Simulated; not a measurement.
# linear Rb chain: one bond drawn out, part 2 of 4

How fast does the current decay across a gap in a linear Rb chain?

DFT PBE, plane waves, PAW; relaxation of a chain's period (the session's first sound run).

So far. Step 2 (Relaxation of atoms and period): The cell's length comes to 4.518 Å with no moment.

**3. Bands of the perfect wire**

This step: DFT PBE, plane waves, PAW; channels and complex bands of a perfect chain.

At the relaxed period the Bloch states of the perfect chain are found at each energy: those that move forward count the open channels, and those that decay describe how a disturbance dies away inside the wire itself. An energy step of 0.035 eV is under the 0.039 eV that the program asks for its thermal average at 300 K.

input.yaml reads:

```yaml
crystal:
  lattice:
    - [12.0, 0.0, 0.0]
    - [0.0, 12.0, 0.0]
    - [0.0, 0.0, 4.5182638955]
  atoms:
    - { symbol: Rb, position: [0.5, 0.5, 0.0] }
kpoints:
  mp_grid: { grid: [1, 1, 18] }
scf:
  occupations: { method: fermi_dirac, width: 0.05 }
hamiltonian:
  xc: pbe
output:
  transmission:
    e_range: [-2, 2]
    de: 0.035
    kmesh: [1, 1]
    reduced_basis: true
    leads: [[0, 0]]
```

Started as:

```console
$ dft run input.yaml --threads 8 --pin off --max-ram 16384MiB --backend cpu --events-out ev --progress --plain --runs-dir out
```

Numbers of over 12 decimals in the logs are rounded to 6 here.

Log:

```text
[...]
Crystal: 1 atoms, lattice volume = 650.630 Å³
Basis set: ecut = 420 eV, 12767 PW (Γ)
Bands: 9, of which v1, the nominal top of the filled ones, is band 5 counted from 1 (4 counted from 0)
Symmetry: 16 space group operations
[...]
k-points: 10 of 18
[...]
SCF iter   1: F=—  HF=-3266.943469 eV  |F-HF|=—  |Δ(HF+E_count)|=         —  Δρ=1.68e-4  dr2=7.96e-4  ethr=1.77e-3  ⟨swp⟩=8.1  Hψ=795  notcnv=0
[...]
SCF iter   6: F=-3266.945302 eV  HF=-3266.945302 eV  |F-HF|=1.12e-9  |Δ(HF+E_count)|=   3.16e-8  Δρ=2.00e-7  dr2=6.22e-10  ethr=1.83e-10  ⟨swp⟩=3.2  Hψ=458  notcnv=0
SCF 1 converged in 6 iterations: F = -3266.945302 eV  dr2 = 6.22e-10
[...]
transmission: 6 of 36 steps passed
transmission: 12 of 36 steps passed
[...]
transmission: 36 of 36 steps passed
SCF converged after 6 iterations
Free energy (F): -3266.945302 eV
[...]
Internal energy: -3266.939419 eV  (E = F + TS)
E sigma→0 (E₀):  -3266.942361 eV
Entropy (-TS):   -0.005883 eV (-5.883 meV/atom)
Fermi energy:    -1.690069 eV
[...]
--- Band table (eV; the first three rows and the last of 10) ---
[...]
--- Transmission ---
  basis      : 1265 plane waves across, 6 finite elements along
  points     : 1, standing for a mesh of 1 x 1
  filling    : by the input's occupations and mesh, since the crystals that have channels conduct as metals do. If one of these is a semiconductor, that mesh has misplaced its level
  energies   : 115 from -2.000000 to 1.990000 eV about the Fermi level, 0.035000 eV apart; the leads are filled to 0.000000 eV, and channels, transmission and decay are at -0.005000 eV
  crystal 0  : Rb1, at the sites [0, 0], period 4.5183 Å: whole cells are its period
    offset         : up to 0.0000 Å between an atom of the period and one for which it stands
    filled         : 5.3 meV over the level at which it is neutral
    channels       : 1.000000e0 a spin
    conductance    : 5.3806e13 S/m² at 300 K; may be off by some 0.0 % by where its bands' edges are placed, 0.0 % from the distance to neutral
```

Wall time 29 s (8 threads of Arm Neoverse V2, shared host); peak memory 1.3 GiB; 2.7 min of CPU time.

Reading the cycles: dr2 is the Hartree energy of the density residual (eV), the measure of convergence; HF is the Harris–Foulkes estimate of the energy, which meets the free energy F at convergence.

Numbers from this step:

- energy at zero smearing: -3266.9424 eV
- channels at the energy nearest the Fermi level, one spin: 1
- conductance of the lead as this run defines it: 1.0000 G₀
- band gap: 0 eV

The open channels of the lead, one spin by energy, zero at the Fermi level:

```csv
energy (eV),"open channels of the lead, one spin"
-0.705,0
-0.600,1
-0.495,1
-0.390,1
-0.285,1
-0.215,1
-0.110,1
-0.005,1
0.100,1
0.205,1
0.310,1
0.415,1
0.485,1
0.590,1
0.695,1
0.800,1
0.905,1
1.010,1
1.115,1
1.185,1
1.290,3
1.395,3
1.500,2
1.605,3
1.710,4
1.815,4
1.885,4
```

The slowest values at each energy, most degenerate partners merged, listed up to 1.5 1/Å. The Im kz of the slowest decaying states by energy, zero at the Fermi level:

```csv
energy (eV),decay 1 (Å⁻¹),decay 2 (Å⁻¹),decay 3 (Å⁻¹),decay 4 (Å⁻¹)
-2.0000,0.477,0.884,0.983,1.00
-1.7550,0.438,0.852,0.964,0.967
-1.5100,0.393,0.819,0.930,0.945
-1.2650,0.339,0.785,0.892,0.921
-0.9850,0.259,0.745,0.846,0.880
-0.7400,0.153,0.709,0.803,0.842
-0.4950,0.671,0.756,0.802,0.856
-0.2500,0.632,0.707,0.761,0.828
-0.0050,0.591,0.652,0.717,0.787
0.2400,0.547,0.591,0.670,0.744
0.4850,0.500,0.521,0.619,0.698
0.7650,0.424,0.440,0.555,0.642
1.0100,0.308,0.378,0.493,0.588
1.2550,0.0630,0.304,0.421,0.527
1.5000,0.00431,0.202,0.333,0.459
1.7450,0.211,0.378,0.506,0.589
```

By hand: the program gives 5.3806 × 10^13 S/m² over the cell's cross-section of 144.00 Å² = 1.440 × 10^-18 m², so one cell conducts 7.748 × 10^-5 S. Divided by G0 = 2e²/h = 7.748 × 10^-5 S this is 1.00 G0, a resistance of 12.9 kΩ.

At the computed energy nearest the Fermi level there are 1 channel a spin, and the thermal average gives 1.000 G₀.

**4. Transmission, stretch of the bond -0.2 Å**

This step: DFT PBE, plane waves, PAW; transmission of a junction in a chain.

System of this step: linear Rb chain. The cell holds 12 atoms: 12 Rb. Its edges and angles: a = 12.000 Å, b = 12.000 Å, c = 54.019 Å, α = 90.0°, β = 90.0°, γ = 90.0°. Vacuum lies along a and b. The structure's axis is c.

The cell is now read as a scatterer between two semi-infinite leads, named by two sites one period apart. The scattering states in its self-consistent potential are matched to the leads' states at each energy. One point across is taken, as for a wire in vacuum.

input.yaml reads:

```yaml
crystal:
  lattice:
    - [12.0, 0.0, 0.0]
    - [0.0, 12.0, 0.0]
    - [0.0, 0.0, 54.019166746]
  atoms:
    - { symbol: Rb, position: [0.5, 0.5, 0.0] }
    - { symbol: Rb, position: [0.5, 0.5, 0.083641866] }
    - { symbol: Rb, position: [0.5, 0.5, 0.167283732] }
    - { symbol: Rb, position: [0.5, 0.5, 0.250925597] }
    - { symbol: Rb, position: [0.5, 0.5, 0.334567463] }
    - { symbol: Rb, position: [0.5, 0.5, 0.418209329] }
    - { symbol: Rb, position: [0.5, 0.5, 0.498148805] }
    - { symbol: Rb, position: [0.5, 0.5, 0.581790671] }
    - { symbol: Rb, position: [0.5, 0.5, 0.665432537] }
    - { symbol: Rb, position: [0.5, 0.5, 0.749074403] }
    - { symbol: Rb, position: [0.5, 0.5, 0.832716268] }
    - { symbol: Rb, position: [0.5, 0.5, 0.916358134] }
kpoints:
  mp_grid: { grid: [1, 1, 3] }
scf:
  occupations: { method: fermi_dirac, width: 0.05 }
hamiltonian:
  xc: pbe
output:
  transmission:
    e_range: [-2, 2]
    de: 0.035
    kmesh: [1, 1]
    reduced_basis: true
    leads: [[11, 0]]
  dos: { projected: true, e_range: [-4, 3] }
  write_potential: true
  write_density: true
  volumetric_format: npy
```

Log:

```text
[...]
Crystal: 12 atoms, lattice volume = 7778.760 Å³
Basis set: ecut = 420 eV, 152029 PW (Γ)
Bands: 66, of which v1, the nominal top of the filled ones, is band 54 counted from 1 (53 counted from 0)
Symmetry: 16 space group operations
[...]
k-points: 2 of 3
[...]
SCF iter   1: F=—  HF=-39203.317117 eV  |F-HF|=—  |Δ(HF+E_count)|=         —  Δρ=1.98e-4  dr2=1.37e-2  ethr=1.77e-3  ⟨swp⟩=11.0  Hψ=579  notcnv=0
[...]
SCF iter   7: F=-39203.331461 eV  HF=-39203.331461 eV  |F-HF|=6.19e-9  |Δ(HF+E_count)|=   2.35e-8  Δρ=2.66e-7  dr2=1.19e-8  ethr=9.26e-11  ⟨swp⟩=81.0  Hψ=1021  notcnv=0
SCF 1 converged in 7 iterations: F = -39203.331461 eV  dr2 = 1.19e-8
[...]
transmission: 67 of 402 steps passed
transmission: 134 of 402 steps passed
[...]
transmission: 402 of 402 steps passed
WARN: The output density's exchange-correlation potential varies sharply where the density is thin. Do not read a vacuum level from v_tot or v_xc, or from such a field of the output density. On a cell that repeats whose density bears no net charge and no dipole along the vacuum's axis use v_es (v_loc + v_h of the components); under efield.dipole_correction with no amplitude use v_es + v_field, which holds any externa [...]
SCF converged after 7 iterations
Free energy (F): -39203.331461 eV
[...]
Internal energy: -39203.245228 eV  (E = F + TS)
E sigma→0 (E₀):  -39203.288344 eV
Entropy (-TS):   -0.086233 eV (-7.186 meV/atom)
Fermi energy:    -1.690324 eV
[...]
--- Band table (eV) ---
  k-point 0: bands = [... 50 lower, -2.2299, -2.0290, -2.0214, -1.6958, -1.6904, -1.2608, -1.2558, -0.7427, ... 8 higher]
  k-point 1: bands = [... 50 lower, -2.1797, -2.1093, -1.9272, -1.8162, -1.5586, -1.4133, -1.0941, -0.9217, ... 8 higher]
--- Transmission ---
  basis      : 1265 plane waves across, 67 finite elements along
  points     : 1, standing for a mesh of 1 x 1
[...]
crystal 0  : Rb1, at the sites [11, 0], period 4.5183 Å, over 54.22 Å; its Hamiltonian steps by up to 0.3 meV
[...]
filled         : 2.1 meV over the level at which it is neutral
    channels       : 1.000000e0 a spin
[...]
junction   : crystal 0 to crystal 0, -2.26 to 47.24 Å
    transmission   : 9.980520e-1 a spin
    error estimate : 1.691312e-4 a spin from the reduction of the transverse basis, at the most 8.166725e-3 at 1.955000 eV
    conductance    : 5.3700e13 S/m² at 300 K (5.3700e13 on every other energy)
    error estimate : 0.0 % from the energy spacing and 0.0 % from band edges of the leads and from resonances (wavevectors taken as independent; lower de), 0.0 % from the reduction of the transverse basis, 0.0 % from the steps of its leads' Hamiltonians or their offsets (lay more layers), 0.0 % from the distance to neutral
    resistance     : 3.7052e-5 Ω µm² beyond half of each lead's own
```

Elapsed: 4 min, on 8 threads; peak memory 6.3 GiB.

Numbers from this step:

| Property | Result |
| --- | --- |
| energy at zero smearing | -39203.2883 eV |
| transmission at the energy nearest the Fermi level, one spin | 0.9981 |
| step of the lead's Hamiltonian | 0.3 meV |
| conductance of the junction | 0.9980 G₀ |

Transmission, one spin against energy, zero at the Fermi level:

energy (eV), transmission, one spin and a bar:
```
   -2.000       0.00 
   -1.895       0.00 
   -1.790       0.00 
   -1.685       0.00 
   -1.615       0.00 
   -1.510       0.00 
   -1.405       0.00 
   -1.300       0.00 
   -1.195       0.00 
   -1.090       0.00 
   -0.985       0.00 
   -0.915       0.00 
   -0.810       0.00 
   -0.705       0.00 
   -0.600       0.76 #####
   -0.495       0.98 ######
   -0.390       0.99 ######
   -0.285       0.99 ######
   -0.215       1.00 ######
   -0.110       1.00 ######
   -0.005       1.00 ######
    0.100       1.00 ######
    0.205       1.00 ######
    0.310       1.00 ######
    0.415       1.00 ######
    0.485       1.00 ######
    0.590       1.00 ######
    0.695       1.00 ######
    0.800       1.00 ######
    0.905       1.00 ######
    1.010       1.00 ######
    1.115       1.00 ######
    1.185       1.00 ######
    1.290       2.75 ##################
    1.395       2.96 ###################
    1.465       2.96 ###################
    1.500       1.97 #############
    1.605       2.97 ###################
    1.710       3.91 #########################
    1.815       3.96 #########################
    1.885       3.95 #########################
    1.920       4.70 ##############################
```

The open channels of the lead, one spin by energy, zero at the Fermi level:

```csv
energy (eV),"open channels of the lead, one spin"
-0.810,0
-0.600,1
-0.390,1
-0.215,1
-0.005,1
0.205,1
0.415,1
0.590,1
0.800,1
1.010,1
1.185,1
1.395,3
1.605,3
1.815,4
```

Projected DOS an atom over height of the atomic layer and energy from the Fermi level. Layers: Rb Rb Rb Rb Rb Rb Rb Rb Rb Rb Rb Rb (hydrogen named only where alone); broadened by a Gaussian of 0.15 eV, since few k-points sample the long cell.

Values in states/eV, 22 rows by 12 columns, each cell a mean:
```
0.20 0.20 0.20 0.20 0.20 0.21 0.21 0.20 0.20 0.20 0.20 0.20
0.41 0.41 0.41 0.40 0.40 0.42 0.42 0.40 0.40 0.41 0.41 0.41
0.52 0.52 0.53 0.53 0.51 0.53 0.53 0.51 0.53 0.53 0.52 0.52
0.58 0.57 0.58 0.59 0.57 0.58 0.58 0.57 0.59 0.58 0.57 0.58
0.67 0.68 0.66 0.68 0.67 0.65 0.65 0.67 0.68 0.66 0.68 0.67
0.79 0.79 0.79 0.77 0.81 0.74 0.74 0.81 0.77 0.79 0.79 0.79
0.99 1.00 1.00 0.99 1.03 0.91 0.91 1.03 0.99 1.00 1.00 0.99
1.42 1.42 1.43 1.45 1.36 1.32 1.32 1.36 1.45 1.43 1.42 1.42
1.23 1.21 1.21 1.20 1.21 1.34 1.34 1.21 1.20 1.21 1.21 1.23
0.22 0.22 0.22 0.22 0.25 0.30 0.30 0.25 0.22 0.22 0.22 0.22
0.00 0.00 0.00 0.01 0.01 0.01 0.01 0.01 0.01 0.00 0.00 0.00
0.00 0.00 0.00 0.00 0.00 0.00 0.00 0.00 0.00 0.00 0.00 0.00
0.00 0.00 0.00 0.00 0.00 0.00 0.00 0.00 0.00 0.00 0.00 0.00
0.00 0.00 0.00 0.00 0.00 0.00 0.00 0.00 0.00 0.00 0.00 0.00
0.00 0.00 0.00 0.00 0.00 0.00 0.00 0.00 0.00 0.00 0.00 0.00
0.00 0.00 0.00 0.00 0.00 0.00 0.00 0.00 0.00 0.00 0.00 0.00
0.00 0.00 0.00 0.00 0.00 0.00 0.00 0.00 0.00 0.00 0.00 0.00
0.00 0.00 0.00 0.00 0.00 0.00 0.00 0.00 0.00 0.00 0.00 0.00
0.00 0.00 0.00 0.00 0.00 0.00 0.00 0.00 0.00 0.00 0.00 0.00
0.00 0.00 0.00 0.00 0.00 0.00 0.00 0.00 0.00 0.00 0.00 0.00
0.00 0.00 0.00 0.00 0.00 0.00 0.00 0.00 0.00 0.00 0.00 0.00
0.00 0.00 0.00 0.00 0.00 0.00 0.00 0.00 0.00 0.00 0.00 0.00
```
Columns: height of the atomic layer (Å) from 4.5e-9 to 49.5; rows upwards: energy from the Fermi level (eV) from -3.98 to 1.47.

By hand: the program gives 5.3700 × 10^13 S/m² over the cell's cross-section of 144.00 Å² = 1.440 × 10^-18 m², so one cell conducts 7.733 × 10^-5 S. Divided by G0 = 2e²/h = 7.748 × 10^-5 S this is 0.998 G0, a resistance of 12.9 kΩ.

The conductance is 0.998 G₀, with 1 channel a spin open in the lead. The lead's Hamiltonian steps by 0.3 meV, which the program lets pass, though it counts in the error estimate.

**5. Transmission between the leads, stretch of the bond 0.3 Å**

The bond is now opened by 0.3 Å, the other bonds kept.

The cell differs from the one that the last finished run ended in (c 54.019 → 54.519 Å).

input.yaml, the sections that differ from step 4:

```yaml
crystal:
  lattice:
    - [12.0, 0.0, 0.0]
    - [0.0, 12.0, 0.0]
    - [0.0, 0.0, 54.519166746]
  atoms:
    - { symbol: Rb, position: [0.5, 0.5, 0.0] }
    - { symbol: Rb, position: [0.5, 0.5, 0.082874779] }
    - { symbol: Rb, position: [0.5, 0.5, 0.165749558] }
    - { symbol: Rb, position: [0.5, 0.5, 0.248624337] }
    - { symbol: Rb, position: [0.5, 0.5, 0.331499116] }
    - { symbol: Rb, position: [0.5, 0.5, 0.414373895] }
    - { symbol: Rb, position: [0.5, 0.5, 0.502751326] }
    - { symbol: Rb, position: [0.5, 0.5, 0.585626105] }
    - { symbol: Rb, position: [0.5, 0.5, 0.668500884] }
    - { symbol: Rb, position: [0.5, 0.5, 0.751375663] }
    - { symbol: Rb, position: [0.5, 0.5, 0.834250442] }
    - { symbol: Rb, position: [0.5, 0.5, 0.917125221] }
# kpoints, scf, hamiltonian, output: as in step 4
```

Log:

```text
[...]
Crystal: 12 atoms, lattice volume = 7850.760 Å³
Basis set: ecut = 420 eV, 153327 PW (Γ)
Bands: 66, of which v1, the nominal top of the filled ones, is band 54 counted from 1 (53 counted from 0)
Symmetry: 16 space group operations
[...]
k-points: 2 of 3
[...]
SCF iter   1: F=—  HF=-39203.313498 eV  |F-HF|=—  |Δ(HF+E_count)|=         —  Δρ=1.95e-4  dr2=1.31e-2  ethr=1.77e-3  ⟨swp⟩=12.0  Hψ=586  notcnv=0
[...]
SCF iter   7: F=-39203.328265 eV  HF=-39203.328265 eV  |F-HF|=8.67e-9  |Δ(HF+E_count)|=   1.14e-7  Δρ=3.83e-7  dr2=1.27e-8  ethr=9.26e-11  ⟨swp⟩=89.0  Hψ=980  notcnv=0
SCF 1 converged in 7 iterations: F = -39203.328265 eV  dr2 = 1.27e-8
[...]
transmission: 68 of 408 steps passed
transmission: 136 of 408 steps passed
[...]
transmission: 408 of 408 steps passed
[...]
SCF converged after 7 iterations
Free energy (F): -39203.328265 eV
[...]
Internal energy: -39203.240323 eV  (E = F + TS)
E sigma→0 (E₀):  -39203.284294 eV
Entropy (-TS):   -0.087942 eV (-7.329 meV/atom)
Fermi energy:    -1.698058 eV
[...]
--- Band table (eV) ---
  k-point 0: bands = [... 50 lower, -2.2243, -2.0322, -2.0201, -1.7056, -1.6963, -1.2788, -1.2696, -0.7685, ... 8 higher]
  k-point 1: bands = [... 50 lower, -2.1775, -2.1083, -1.9304, -1.8214, -1.5691, -1.4264, -1.1129, -0.9433, ... 8 higher]
--- Transmission ---
  basis      : 1265 plane waves across, 68 finite elements along
  points     : 1, standing for a mesh of 1 x 1
[...]
filled         : 2.0 meV over the level at which it is neutral
    channels       : 1.000000e0 a spin
[...]
junction   : crystal 0 to crystal 0, -2.26 to 47.74 Å
    transmission   : 9.941486e-1 a spin
[...]
conductance    : 5.3485e13 S/m² at 300 K (5.3485e13 on every other energy)
[...]
resistance     : 1.1183e-4 Ω µm² beyond half of each lead's own
```

Elapsed: 4.4 min, on 8 threads; peak memory 6.3 GiB; 10 min of CPU time.

Numbers from this step:

```
energy at zero smearing                                      : -39203.2843 eV
transmission at the energy nearest the Fermi level, one spin : 0.9941
conductance of the junction                                  : 0.9940 G₀
```

Transmission, one spin against energy, zero at the Fermi level:

```csv
energy (eV),"transmission, one spin"
-2.000,0
-1.790,0
-1.615,0
-1.405,0
-1.195,0
-0.985,0
-0.810,0
-0.600,0.537
-0.390,0.972
-0.215,0.988
-0.005,0.994
0.205,0.994
0.415,0.996
0.590,0.998
0.800,0.999
1.010,1.000
1.185,1.000
1.395,2.91
1.465,2.93
1.605,2.94
1.815,3.94
1.920,4.59
```

Projected DOS an atom over height of the atomic layer and energy from the Fermi level. Layers: Rb Rb Rb Rb Rb Rb Rb Rb Rb Rb Rb Rb (hydrogen named only where alone); broadened by a Gaussian of 0.15 eV, since few k-points sample the long cell.

Values in states/eV, 22 rows by 12 columns, each cell a mean:
```
0.20 0.20 0.20 0.20 0.20 0.19 0.19 0.20 0.20 0.20 0.20 0.20
0.39 0.39 0.40 0.40 0.40 0.38 0.38 0.40 0.40 0.40 0.39 0.39
0.52 0.51 0.50 0.51 0.53 0.50 0.50 0.53 0.51 0.50 0.51 0.52
0.56 0.59 0.57 0.55 0.60 0.58 0.58 0.60 0.55 0.57 0.59 0.56
0.69 0.67 0.71 0.67 0.68 0.72 0.72 0.68 0.67 0.71 0.67 0.69
0.79 0.78 0.77 0.82 0.74 0.86 0.86 0.74 0.82 0.77 0.78 0.79
1.00 0.98 1.00 1.01 0.95 1.13 1.13 0.95 1.01 1.00 0.98 1.00
1.48 1.48 1.46 1.43 1.53 1.52 1.52 1.53 1.43 1.46 1.48 1.48
1.20 1.21 1.21 1.23 1.22 1.05 1.05 1.22 1.23 1.21 1.21 1.20
0.18 0.18 0.19 0.19 0.17 0.14 0.14 0.17 0.19 0.19 0.18 0.18
0.00 0.00 0.00 0.00 0.00 0.00 0.00 0.00 0.00 0.00 0.00 0.00
0.00 0.00 0.00 0.00 0.00 0.00 0.00 0.00 0.00 0.00 0.00 0.00
0.00 0.00 0.00 0.00 0.00 0.00 0.00 0.00 0.00 0.00 0.00 0.00
0.00 0.00 0.00 0.00 0.00 0.00 0.00 0.00 0.00 0.00 0.00 0.00
0.00 0.00 0.00 0.00 0.00 0.00 0.00 0.00 0.00 0.00 0.00 0.00
0.00 0.00 0.00 0.00 0.00 0.00 0.00 0.00 0.00 0.00 0.00 0.00
0.00 0.00 0.00 0.00 0.00 0.00 0.00 0.00 0.00 0.00 0.00 0.00
0.00 0.00 0.00 0.00 0.00 0.00 0.00 0.00 0.00 0.00 0.00 0.00
0.00 0.00 0.00 0.00 0.00 0.00 0.00 0.00 0.00 0.00 0.00 0.00
0.00 0.00 0.00 0.00 0.00 0.00 0.00 0.00 0.00 0.00 0.00 0.00
0.00 0.00 0.00 0.00 0.00 0.00 0.00 0.00 0.00 0.00 0.00 0.00
0.00 0.00 0.00 0.00 0.00 0.00 0.00 0.00 0.00 0.00 0.00 0.00
```
Columns: height of the atomic layer (Å) from 0 to 50.0; rows upwards: energy from the Fermi level (eV) from -3.98 to 1.47.

The conductance is 0.994 G₀, with 1 channel a spin open in the lead. The conductance is 1.00 times that of the last run that gave one. The lead's Hamiltonian steps by 0.3 meV, which the program lets pass, though it counts in the error estimate.

(Part 2 of 4 ends here.)

[Logs are printed without paths, hosts, clocks, repeated set-up lines and the standing remarks that a program may print on its own settings, such as how far it seeks lower states.]

[Hosts, paths, dates, database ids (printed as entryN), source tags and the programs' standing remarks are cut or masked in the printed files.]
